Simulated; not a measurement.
# Simulated STM of Ag(111)-(2x1)-S, hcp site, part 2 of 3

What would an STM show on Ag(111)-(2x1)-S, hcp site at several biases?

Plane-wave DFT, PBE-D3(BJ), built-in PAW (the session's first sound run).

So far, work function, upper face (eV): step 2 (relaxation) 5.89.

**3. Band densities for the images**

This step: plane-wave DFT, PBE-D3(BJ), built-in PAW; Tersoff-Hamann images.

In the Tersoff-Hamann model the current follows the density of the states between the Fermi level and the bias, at the tip's place. That density is a faint tail, so the mesh is dense, empty bands are added and converged tightly, and narrow windows give the spectrum.

Input file input.yaml:

```yaml
crystal:
  lattice:
    - [5.7841334701, 0.0, 0.0]
    - [1.4460333675, 2.504603262, 0.0]
    - [0.0, 0.0, 26.0107386103]
  atoms:
    - { symbol: Ag, position: [0.0, 0.0, 0.3267881058] }
    - { symbol: Ag, position: [0.5, 0.0, 0.3267881058] }
    - { symbol: Ag, position: [0.16666667, 0.33333333, 0.4175722483] }
    - { symbol: Ag, position: [0.66666667, 0.33333333, 0.4175722483] }
    - { symbol: Ag, position: [0.3351025153, 0.665324384, 0.5075637848] }
    - { symbol: Ag, position: [0.8337254847, 0.6668611233, 0.5078999429] }
    - { symbol: Ag, position: [-0.0069215811, 0.0068203352, 0.5980685045] }
    - { symbol: Ag, position: [0.5106686064, -0.0106566777, 0.5991519058] }
    - { symbol: S, position: [0.3092480495, 0.6905237068, 0.669956054] }
kpoints:
  mp_grid: { grid: [12, 24, 1] }
hamiltonian:
  xc: pbe
  dispersion: d3bj
scf:
  occupations: { method: fermi_dirac, width: 0.05 }
  convergence: { dr2_threshold: 1.0e-09 }
  n_extra_bands: 20
efield:
  axis: 3
  dipole_correction: true
  ramp_position: 0.97
  ramp_width: 0.06
output:
  band_densities:
    - { e_range: [-0.2, 0] }
    - { e_range: [-0.7, 0] }
    - { e_range: [-1.5, 0] }
    - { e_range: [0, 0.2] }
    - { e_range: [0, 0.7] }
    - { e_range: [0, 1.5] }
    - { e_range: [-2.0, -1.8] }
    - { e_range: [-1.8, -1.6] }
    - { e_range: [-1.6, -1.4] }
    - { e_range: [-1.4, -1.2] }
    - { e_range: [-1.2, -1.0] }
    - { e_range: [-1.0, -0.8] }
    - { e_range: [-0.8, -0.6] }
    - { e_range: [-0.6, -0.4] }
    - { e_range: [-0.4, -0.2] }
    - { e_range: [0.2, 0.4] }
    - { e_range: [0.4, 0.6] }
    - { e_range: [0.6, 0.8] }
    - { e_range: [0.8, 1.0] }
    - { e_range: [1.0, 1.2] }
    - { e_range: [1.2, 1.4] }
    - { e_range: [1.4, 1.6] }
    - { e_range: [1.6, 1.8] }
    - { e_range: [1.8, 2.0] }
  band_residual_tolerance: 0.0001
  dos: { projected: true, e_range: [-5, 4] }
  write_potential: true
  write_density: true
  volumetric_format: npy
```

Launch:

```bash
$ dft run input.yaml --threads 4 --pin off --max-ram 6144MiB --backend cpu --events-out ev --progress --plain --runs-dir out
```

Numbers of over 12 decimals in the logs are rounded to 6 here.

What it wrote:

```text
[...]
Crystal: 9 atoms, lattice volume = 376.817 Å³
Basis set: ecut = 420 eV, 7391 PW (Γ)
Bands: 99, of which v1, the nominal top of the filled ones, is band 79 counted from 1 (78 counted from 0)
Symmetry: 1 space group operations
[...]
k-points: 146 of 288 (time reversal used)
[...]
SCF iter   1: F=—  HF=-61629.093791 eV  |F-HF|=—  |Δ(HF+E_count)|=         —  Δρ=2.54e-3  dr2=4.57e-1  ethr=1.77e-3  p=-0.135 e·Å  D=-6.48e-2 V/Å  ΔV_dip=1.69 eV  dr2_dipole=2.32e-1  V_vac-E_F(+/−)=5.92/4.23 eV  ⟨swp⟩=7.2  Hψ=61742  notcnv=0  defer=1247
[...]
SCF iter  10: F=-61629.087069 eV  HF=-61629.087069 eV  |F-HF|=2.18e-10  |Δ(HF+E_count)|=  9.53e-10  Δρ=2.93e-7  dr2=3.30e-10  ethr=1.00e-12  p=-0.113 e·Å  D=-5.45e-2 V/Å  ΔV_dip=1.42 eV  dr2_dipole=5.65e-13  V_vac-E_F(+/−)=5.85/4.43 eV  ⟨swp⟩=21.4  Hψ=71708  notcnv=0
SCF 1 converged in 10 iterations: F = -61629.087069 eV  dr2 = 3.30e-10
[...]
SCF converged after 10 iterations
Free energy (F): -61629.087069 eV
[...]
Internal energy: -61629.064488 eV  (E = F + TS)
E sigma→0 (E₀):  -61629.075778 eV
Entropy (-TS):   -0.022581 eV (-2.509 meV/atom)
Fermi energy:    3.578822 eV
Dipole field:    D = -0.054457 V/Å  (p = -0.113403 e·Å, saw-weighted, corrected)
Work function:   Φ+ = 5.8495 eV   Φ− = 4.4330 eV
[...]
--- Band table (eV; the first three rows and the last of 146) ---
  k-point 0: bands = [... 75 lower, 0.8656, 1.4880, 1.9978, 3.1355, 3.7027, 4.3384, 4.7504, 5.1061, ... 16 higher]
  k-point 1: bands = [... 75 lower, 0.8161, 1.5882, 1.9876, 3.2099, 3.6616, 4.2859, 4.8221, 5.2226, ... 16 higher]
  k-point 2: bands = [... 75 lower, 0.7370, 1.8283, 1.9716, 3.3513, 3.6362, 4.2708, 4.7978, 5.0833, ... 16 higher]
  k-point 145: bands = [... 75 lower, 3.0330, 3.2410, 3.4587, 4.1429, 4.5954, 5.7111, 6.3220, 7.8245, ... 16 higher]
--- Band densities, each state counted as filled ---
  window                                       electrons  max residual (eV)  cut levels
  e_range: [-0.2, 0]                            0.388889             3.9e-6           0
  e_range: [-0.7, 0]                            1.875000             3.9e-6           0
  e_range: [-1.5, 0]                            4.756944             3.9e-6           0
  e_range: [0, 0.2]                             0.694444             2.6e-5           0
  e_range: [0, 0.7]                             2.083333             4.9e-5           0
  e_range: [0, 1.5]                             4.152778             4.9e-5           0
  e_range: [-2, -1.8]                           0.826389             2.4e-6           0
  e_range: [-1.8, -1.6]                         0.555556             2.6e-6           0
  e_range: [-1.6, -1.4]                         0.548611             2.8e-6           0
  e_range: [-1.4, -1.2]                         0.812500             2.9e-6           0
  e_range: [-1.2, -1]                           0.597222             2.9e-6           0
  e_range: [-1, -0.8]                           0.895833             2.9e-6           0
  e_range: [-0.8, -0.6]                         0.666667             2.8e-6           0
  e_range: [-0.6, -0.4]                         0.486111             2.2e-6           0
  e_range: [-0.4, -0.2]                         0.631944             2.9e-6           0
  e_range: [0.2, 0.4]                           0.437500             2.7e-5           0
  e_range: [0.4, 0.6]                           0.465278             4.1e-5           0
  e_range: [0.6, 0.8]                           0.812500             4.9e-5           0
  e_range: [0.8, 1]                             0.354167             3.4e-5           0
  e_range: [1, 1.2]                             0.479167             3.2e-5           0
  e_range: [1.2, 1.4]                           0.645833             3.1e-5           0
  e_range: [1.4, 1.6]                           0.722222             3.3e-5           0
  e_range: [1.6, 1.8]                           0.590278             3.1e-5           0
  e_range: [1.8, 2]                             0.437500             2.8e-5           0
```

It took 3.3 min on 4 threads of Arm Neoverse V2, shared host; peak memory 4.9 GiB; 13 min of CPU time.

Numbers from this step:

* energy at zero smearing: -61629.0758 eV
* work function, upper face: 5.849 eV
* work function, lower face: 4.433 eV
* dipole along the normal: -0.1134 e·Å
* decay constant at -0.2 V: 1.394 Å⁻¹
* decay constant at -0.7 V: 1.427 Å⁻¹
* decay constant at -1.5 V: 1.472 Å⁻¹
* decay constant at +0.2 V: 1.346 Å⁻¹
* decay constant at +0.7 V: 1.328 Å⁻¹
* decay constant at +1.5 V: 1.285 Å⁻¹
* step between the vacuum levels: 1.416 eV

Tip height over the top atom over a1 and a2. Constant current at the density 6.219e-07 e/Å^3, sample bias +0.2 V.

Values in Å, 12 rows by 16 columns, each cell a mean:
```
3.94 4.04 4.11 4.16 4.19 4.19 4.16 4.11 4.02 3.92 3.80 3.68 3.58 3.58 3.67 3.79
3.93 4.04 4.11 4.17 4.20 4.19 4.17 4.12 4.03 3.92 3.80 3.67 3.57 3.57 3.66 3.79
3.93 4.03 4.11 4.17 4.20 4.20 4.17 4.12 4.03 3.93 3.80 3.67 3.57 3.57 3.66 3.78
3.92 4.03 4.11 4.16 4.20 4.20 4.18 4.13 4.04 3.94 3.81 3.68 3.57 3.57 3.65 3.78
3.92 4.02 4.10 4.16 4.19 4.20 4.18 4.13 4.04 3.94 3.82 3.69 3.57 3.57 3.65 3.77
3.91 4.02 4.10 4.15 4.19 4.19 4.18 4.13 4.05 3.95 3.82 3.69 3.58 3.57 3.65 3.77
3.91 4.01 4.09 4.15 4.18 4.19 4.17 4.13 4.05 3.95 3.83 3.70 3.59 3.58 3.66 3.78
3.92 4.02 4.09 4.14 4.18 4.18 4.16 4.12 4.04 3.95 3.83 3.70 3.59 3.59 3.67 3.78
3.92 4.02 4.09 4.14 4.18 4.18 4.16 4.12 4.04 3.94 3.83 3.70 3.59 3.59 3.67 3.79
3.93 4.03 4.10 4.15 4.18 4.18 4.15 4.11 4.03 3.94 3.82 3.70 3.59 3.59 3.68 3.79
3.93 4.03 4.10 4.15 4.18 4.18 4.15 4.11 4.02 3.93 3.81 3.69 3.59 3.59 3.68 3.80
3.94 4.04 4.11 4.16 4.19 4.18 4.16 4.11 4.02 3.92 3.81 3.69 3.58 3.59 3.67 3.80
```
Columns: a1 from 0 to 0.95; rows upwards: a2 from 0 to 0.95.

Tip height over the top atom over a1 and a2. Constant current at the density 1.845e-06 e/Å^3, sample bias +0.7 V.

Values in Å, 12 rows by 16 columns, each cell a mean:
```
3.94 4.03 4.11 4.16 4.18 4.18 4.15 4.11 4.02 3.93 3.83 3.72 3.63 3.62 3.69 3.80
3.93 4.03 4.11 4.16 4.19 4.19 4.16 4.12 4.03 3.94 3.83 3.71 3.62 3.61 3.68 3.79
3.92 4.02 4.10 4.16 4.20 4.20 4.18 4.13 4.04 3.95 3.83 3.71 3.61 3.60 3.67 3.78
3.90 4.01 4.09 4.16 4.19 4.20 4.18 4.14 4.06 3.96 3.84 3.72 3.61 3.59 3.66 3.76
3.89 4.00 4.08 4.15 4.19 4.20 4.18 4.14 4.07 3.97 3.86 3.73 3.62 3.60 3.65 3.76
3.89 3.99 4.07 4.13 4.18 4.19 4.18 4.15 4.07 3.98 3.87 3.75 3.63 3.61 3.66 3.76
3.89 3.98 4.06 4.12 4.17 4.18 4.17 4.14 4.07 3.98 3.88 3.76 3.65 3.62 3.67 3.77
3.90 3.99 4.06 4.12 4.16 4.17 4.16 4.13 4.06 3.98 3.88 3.76 3.66 3.63 3.68 3.78
3.91 4.00 4.07 4.12 4.15 4.16 4.15 4.12 4.05 3.97 3.87 3.76 3.66 3.64 3.70 3.79
3.92 4.01 4.08 4.12 4.15 4.15 4.14 4.11 4.04 3.96 3.86 3.76 3.66 3.64 3.70 3.80
3.93 4.02 4.09 4.13 4.16 4.16 4.14 4.10 4.03 3.95 3.85 3.75 3.65 3.64 3.70 3.81
3.94 4.03 4.10 4.15 4.17 4.17 4.14 4.10 4.02 3.94 3.84 3.73 3.64 3.63 3.70 3.81
```
Columns: a1 from 0 to 0.95; rows upwards: a2 from 0 to 0.95.

Tip height over the top atom over a1 and a2. Constant current at the density 3.831e-06 e/Å^3, sample bias +1.5 V.

Ten even steps from '0' (3.58 Å) to '9' (4.21 Å):
```
56789999887643200123
56789999987643100023
56789999987643100023
56789999987643100013
46789999987653100013
46789999987653100013
46789999987653200013
46789999988653200012
45789999988753200012
45788999988754210012
45678999988754210013
45678999988754210013
45678999987754210123
46778899987654210123
46778899887654210123
56788899887654210123
56788999887653210123
56788999887653210123
56789999887653210123
56789999887643210123
```
Columns: a1 from 0 to 0.95; rows upwards: a2 from 0 to 0.95.

Tip height over the top atom over a1 and a2. Constant current at the density 1.413e-06 e/Å^3, sample bias -0.7 V.

Values in Å, 12 rows by 16 columns, each cell a mean:
```
3.96 4.05 4.12 4.16 4.18 4.17 4.14 4.08 3.99 3.89 3.79 3.69 3.62 3.64 3.71 3.83
3.95 4.04 4.12 4.17 4.19 4.19 4.16 4.10 4.01 3.90 3.79 3.68 3.60 3.61 3.69 3.81
3.93 4.03 4.11 4.17 4.20 4.20 4.17 4.12 4.03 3.92 3.80 3.68 3.58 3.59 3.67 3.79
3.91 4.02 4.10 4.16 4.20 4.20 4.18 4.14 4.05 3.95 3.83 3.70 3.59 3.58 3.66 3.77
3.90 4.00 4.08 4.15 4.19 4.20 4.19 4.15 4.07 3.97 3.85 3.72 3.61 3.59 3.65 3.76
3.89 3.99 4.07 4.13 4.17 4.19 4.18 4.15 4.08 3.99 3.88 3.75 3.63 3.61 3.66 3.76
3.89 3.98 4.06 4.11 4.16 4.17 4.17 4.14 4.08 4.00 3.89 3.78 3.66 3.64 3.68 3.78
3.90 3.99 4.05 4.10 4.14 4.15 4.15 4.12 4.07 3.99 3.90 3.79 3.68 3.66 3.70 3.79
3.92 4.00 4.06 4.10 4.13 4.14 4.13 4.10 4.05 3.98 3.89 3.79 3.70 3.67 3.72 3.81
3.94 4.02 4.08 4.11 4.13 4.13 4.11 4.08 4.02 3.95 3.87 3.78 3.69 3.68 3.74 3.83
3.95 4.03 4.09 4.13 4.15 4.14 4.11 4.07 4.00 3.93 3.84 3.75 3.68 3.68 3.74 3.84
3.96 4.04 4.11 4.15 4.16 4.15 4.12 4.07 3.99 3.90 3.81 3.72 3.65 3.66 3.73 3.84
```
Columns: a1 from 0 to 0.95; rows upwards: a2 from 0 to 0.95.

Density over a1 and a2. Constant height 4 Å over the top atom, sample bias +0.2 V.

Values in units of 1e-6 e/Å³, 12 rows by 16 columns, each cell a mean:
```
0.5 0.7 0.9 1.0 1.1 1.1 1.0 0.8 0.7 0.5 0.4 0.3 0.2 0.2 0.3 0.4
0.5 0.7 0.9 1.0 1.1 1.1 1.0 0.9 0.7 0.5 0.4 0.3 0.2 0.2 0.3 0.4
0.5 0.7 0.9 1.0 1.1 1.1 1.0 0.9 0.7 0.5 0.4 0.3 0.2 0.2 0.3 0.4
0.5 0.7 0.8 1.0 1.1 1.1 1.0 0.9 0.7 0.5 0.4 0.3 0.2 0.2 0.3 0.4
0.5 0.7 0.8 1.0 1.1 1.1 1.0 0.9 0.7 0.5 0.4 0.3 0.2 0.2 0.3 0.4
0.5 0.7 0.8 1.0 1.1 1.1 1.0 0.9 0.7 0.5 0.4 0.3 0.2 0.2 0.3 0.4
0.5 0.6 0.8 0.9 1.0 1.1 1.0 0.9 0.7 0.5 0.4 0.3 0.2 0.2 0.3 0.4
0.5 0.7 0.8 0.9 1.0 1.0 1.0 0.9 0.7 0.5 0.4 0.3 0.2 0.2 0.3 0.4
0.5 0.7 0.8 0.9 1.0 1.0 1.0 0.9 0.7 0.5 0.4 0.3 0.2 0.2 0.3 0.4
0.5 0.7 0.8 0.9 1.0 1.0 1.0 0.8 0.7 0.5 0.4 0.3 0.2 0.2 0.3 0.4
0.5 0.7 0.8 1.0 1.0 1.0 1.0 0.8 0.7 0.5 0.4 0.3 0.2 0.2 0.3 0.4
0.5 0.7 0.8 1.0 1.0 1.0 1.0 0.8 0.7 0.5 0.4 0.3 0.2 0.2 0.3 0.4
```
Columns: a1 from 0 to 0.95; rows upwards: a2 from 0 to 0.95.

Table of local density of states 4 A over the top atom by energy, zero at the Fermi level; values in e/(Å³ eV):

```
energy (eV)  mean over the cell  over S (atom 9)  over Ag (atom 7)
      -1.90              2.0e-6           3.4e-6            1.6e-6
      -1.70              1.8e-6           3.0e-6            1.5e-6
      -1.50              1.8e-6           3.0e-6            1.5e-6
      -1.30              2.1e-6           4.2e-6            1.7e-6
      -1.10              1.8e-6           3.2e-6            1.4e-6
      -0.90              3.1e-6           6.3e-6            2.3e-6
      -0.70              1.6e-6           3.2e-6            1.3e-6
      -0.50              2.8e-6           4.6e-6            2.2e-6
      -0.30              1.5e-6           3.0e-6            1.5e-6
      -0.10              1.8e-6           3.5e-6            1.5e-6
       0.10              3.1e-6           5.5e-6            2.5e-6
       0.30              3.2e-6           6.0e-6            2.5e-6
       0.50              1.3e-6           2.2e-6            1.1e-6
       0.70              2.9e-6           5.2e-6            2.6e-6
       0.90              2.1e-6           3.6e-6            1.8e-6
       1.10              3.3e-6           6.0e-6            2.7e-6
       1.30              3.0e-6           5.0e-6            2.4e-6
       1.50              2.0e-6           3.2e-6            1.6e-6
       1.70              2.8e-6           4.5e-6            2.4e-6
       1.90              2.4e-6           4.7e-6            2.2e-6
```

States from 0 to 0.7 eV. The planar mean of the window's density by height over the top atom:

```
height over the top atom (Å)  planar mean of the window's density (e/Å³)
                        1.50                                     0.00134
                        1.75                                      6.9e-4
                        2.00                                      3.6e-4
                        2.25                                      1.9e-4
                        2.50                                      9.8e-5
                        2.75                                      5.1e-5
                        3.00                                      2.6e-5
                        3.25                                      1.4e-5
                        3.50                                      7.0e-6
                        3.75                                      3.6e-6
                        4.00                                      1.8e-6
                        4.25                                      9.5e-7
                        4.50                                      4.9e-7
                        4.75                                      2.5e-7
                        5.00                                      1.3e-7
                        5.25                                      6.7e-8
                        5.50                                      3.5e-8
                        5.75                                      1.8e-8
                        6.00                                      9.4e-9
                        6.25                                      4.8e-9
                        6.50                                      2.5e-9
                        6.75                                      1.2e-9
                        7.00                                     6.2e-10
```

Projected DOS per atom over height of the atomic layer and energy from the Fermi level. Layers: Ag2 Ag2 Ag2 Ag2 S from below.

Ten even steps from '_' (0.04 states/eV) to '@' (4.03 states/eV), each cell a mean:
```
__________
__________
__________
__________
__________
________..
________..
________..
________..
________..
________..
________--
________--
________::
________::
______....
--::::..__
@@@@%%**__
@@**####..
@@++##%%..
@@####%%..
**%%##%%..
```
Columns: height of the atomic layer (Å) from 8.5 to 17.4 (not evenly spaced); rows upwards: energy from the Fermi level (eV) from -4.97 to 3.92.

Band density in the ca plane at fractional y = 0.665, with atoms of Ag and S within 0.2 Å of it.

Ten even steps from '0' (0.00 × 1e-2 Å⁻³) to '9' (1.73 × 1e-2 Å⁻³), each cell a mean:
```
11000011100012111100000000000000000000000000
11000011100037511110000000000000000000000000
11000011100048511110000000000000000000000000
11000111110023211110000000000000000000000000
11101122110011111110000000000000000000000000
11001122110001111111000000000000000000000000
10001111110000001111000000000000000000000000
11101111100011111000000222110000000000000000
11111111100024211000002664431000000000000000
11111111100149411000014962752000000000000000
11111111110137311000014842752000000000000000
11111111111112111000002444531000000000000000
11111111111111111000000112210000000000000000
11111111111111111000000000000000000000000000
11101111100011111000000000000000000000000000
```
Columns run along c (16.0 Å, from fractional 0.33 to 0.94 of the cell), rows up along a (5.8 Å). Atoms in or near the plane, at fractional coordinates: Ag at (0.51, 0.34), Ag at (0.51, 0.83), S at (0.67, 0.31).

Band density in the ca plane at fractional y = 0.665, with atoms of Ag and S within 0.2 Å of it.

Values in units of 1e-2 Å⁻³, 8 rows by 16 columns, each cell a mean:
```
0.9 0.6 0.7 0.7 1.8 1.6 0.7 0.5 0.2 0.1 0.0 0.0 0.0 0.0 0.0 0.0
1.0 0.6 0.8 0.7 2.7 2.2 0.7 0.5 0.2 0.0 0.0 0.0 0.0 0.0 0.0 0.0
0.9 0.6 0.8 0.8 0.8 0.8 1.0 0.7 0.3 0.1 0.0 0.0 0.0 0.0 0.0 0.0
0.8 0.6 0.8 0.7 0.7 0.7 1.1 0.8 1.1 1.8 0.3 0.0 0.0 0.0 0.0 0.0
0.8 0.7 0.7 0.6 1.8 1.5 0.5 0.4 6.0 8.2 1.2 0.1 0.0 0.0 0.0 0.0
0.8 0.7 0.7 0.6 2.9 2.2 0.4 0.6 6.7 5.3 1.6 0.1 0.0 0.0 0.0 0.0
0.8 0.7 0.8 0.7 1.0 1.0 0.5 0.6 4.1 5.0 0.7 0.0 0.0 0.0 0.0 0.0
0.8 0.7 0.8 0.7 0.9 0.9 0.6 0.9 0.7 0.8 0.2 0.0 0.0 0.0 0.0 0.0
```
Columns run along c (16.0 Å, from fractional 0.33 to 0.94 of the cell), rows up along a (5.8 Å). Atoms in or near the plane, at fractional coordinates: Ag at (0.51, 0.34), Ag at (0.51, 0.83), S at (0.67, 0.31).

Band density in the ca plane at fractional y = 0.665, with atoms of Ag and S within 0.2 Å of it.

Ten even steps from '0' (0.00 Å⁻³) to '9' (0.32 Å⁻³), each cell a mean:
```
00000000000001000000000000000000000000000000
00000000000013200000000000000000000000000000
00000000000024300000000000000000000000000000
00000000000012100000000000000000000000000000
00000000000000000000000000000000000000000000
00000000000000000011100000000000000000000000
00000000000000000011000011100000000000000000
00000000000000000000001255310000000000000000
00000000000012200000002699731000000000000000
00000000000035310000013754741000000000000000
00000000000024210000014742641000000000000000
00000000000011100000002688631000000000000000
00000000000000000000001344310000000000000000
00000000000000000001100111100000000000000000
00000000000000000001100000000000000000000000
```
Columns run along c (16.0 Å, from fractional 0.33 to 0.94 of the cell), rows up along a (5.8 Å). Atoms in or near the plane, at fractional coordinates: Ag at (0.51, 0.34), Ag at (0.51, 0.83), S at (0.67, 0.31).

By hand: a state at energy E under a flat barrier decays with κ = 0.512 √(barrier in eV) Å⁻¹. For the window at +0.2 V the mean barrier is 5.85 − (+0.10) = 5.75 eV, so κ = 1.23 Å⁻¹ for states at the zone centre; the fit gives 1.35 Å⁻¹. It is larger, as for states with momentum along the surface, which decay faster.

Over the biases and setpoints the corrugation runs from 0.62 to 0.68 Å.

[end of part 2 of 3]

[Logs are printed without paths, hosts, clocks, repeated set-up lines and the standing remarks that a program may print on its own settings, such as how far it seeks lower states.]

[Hosts, paths, dates, database ids (printed as entryN), source tags and the programs' standing remarks are cut or masked in the printed files.]
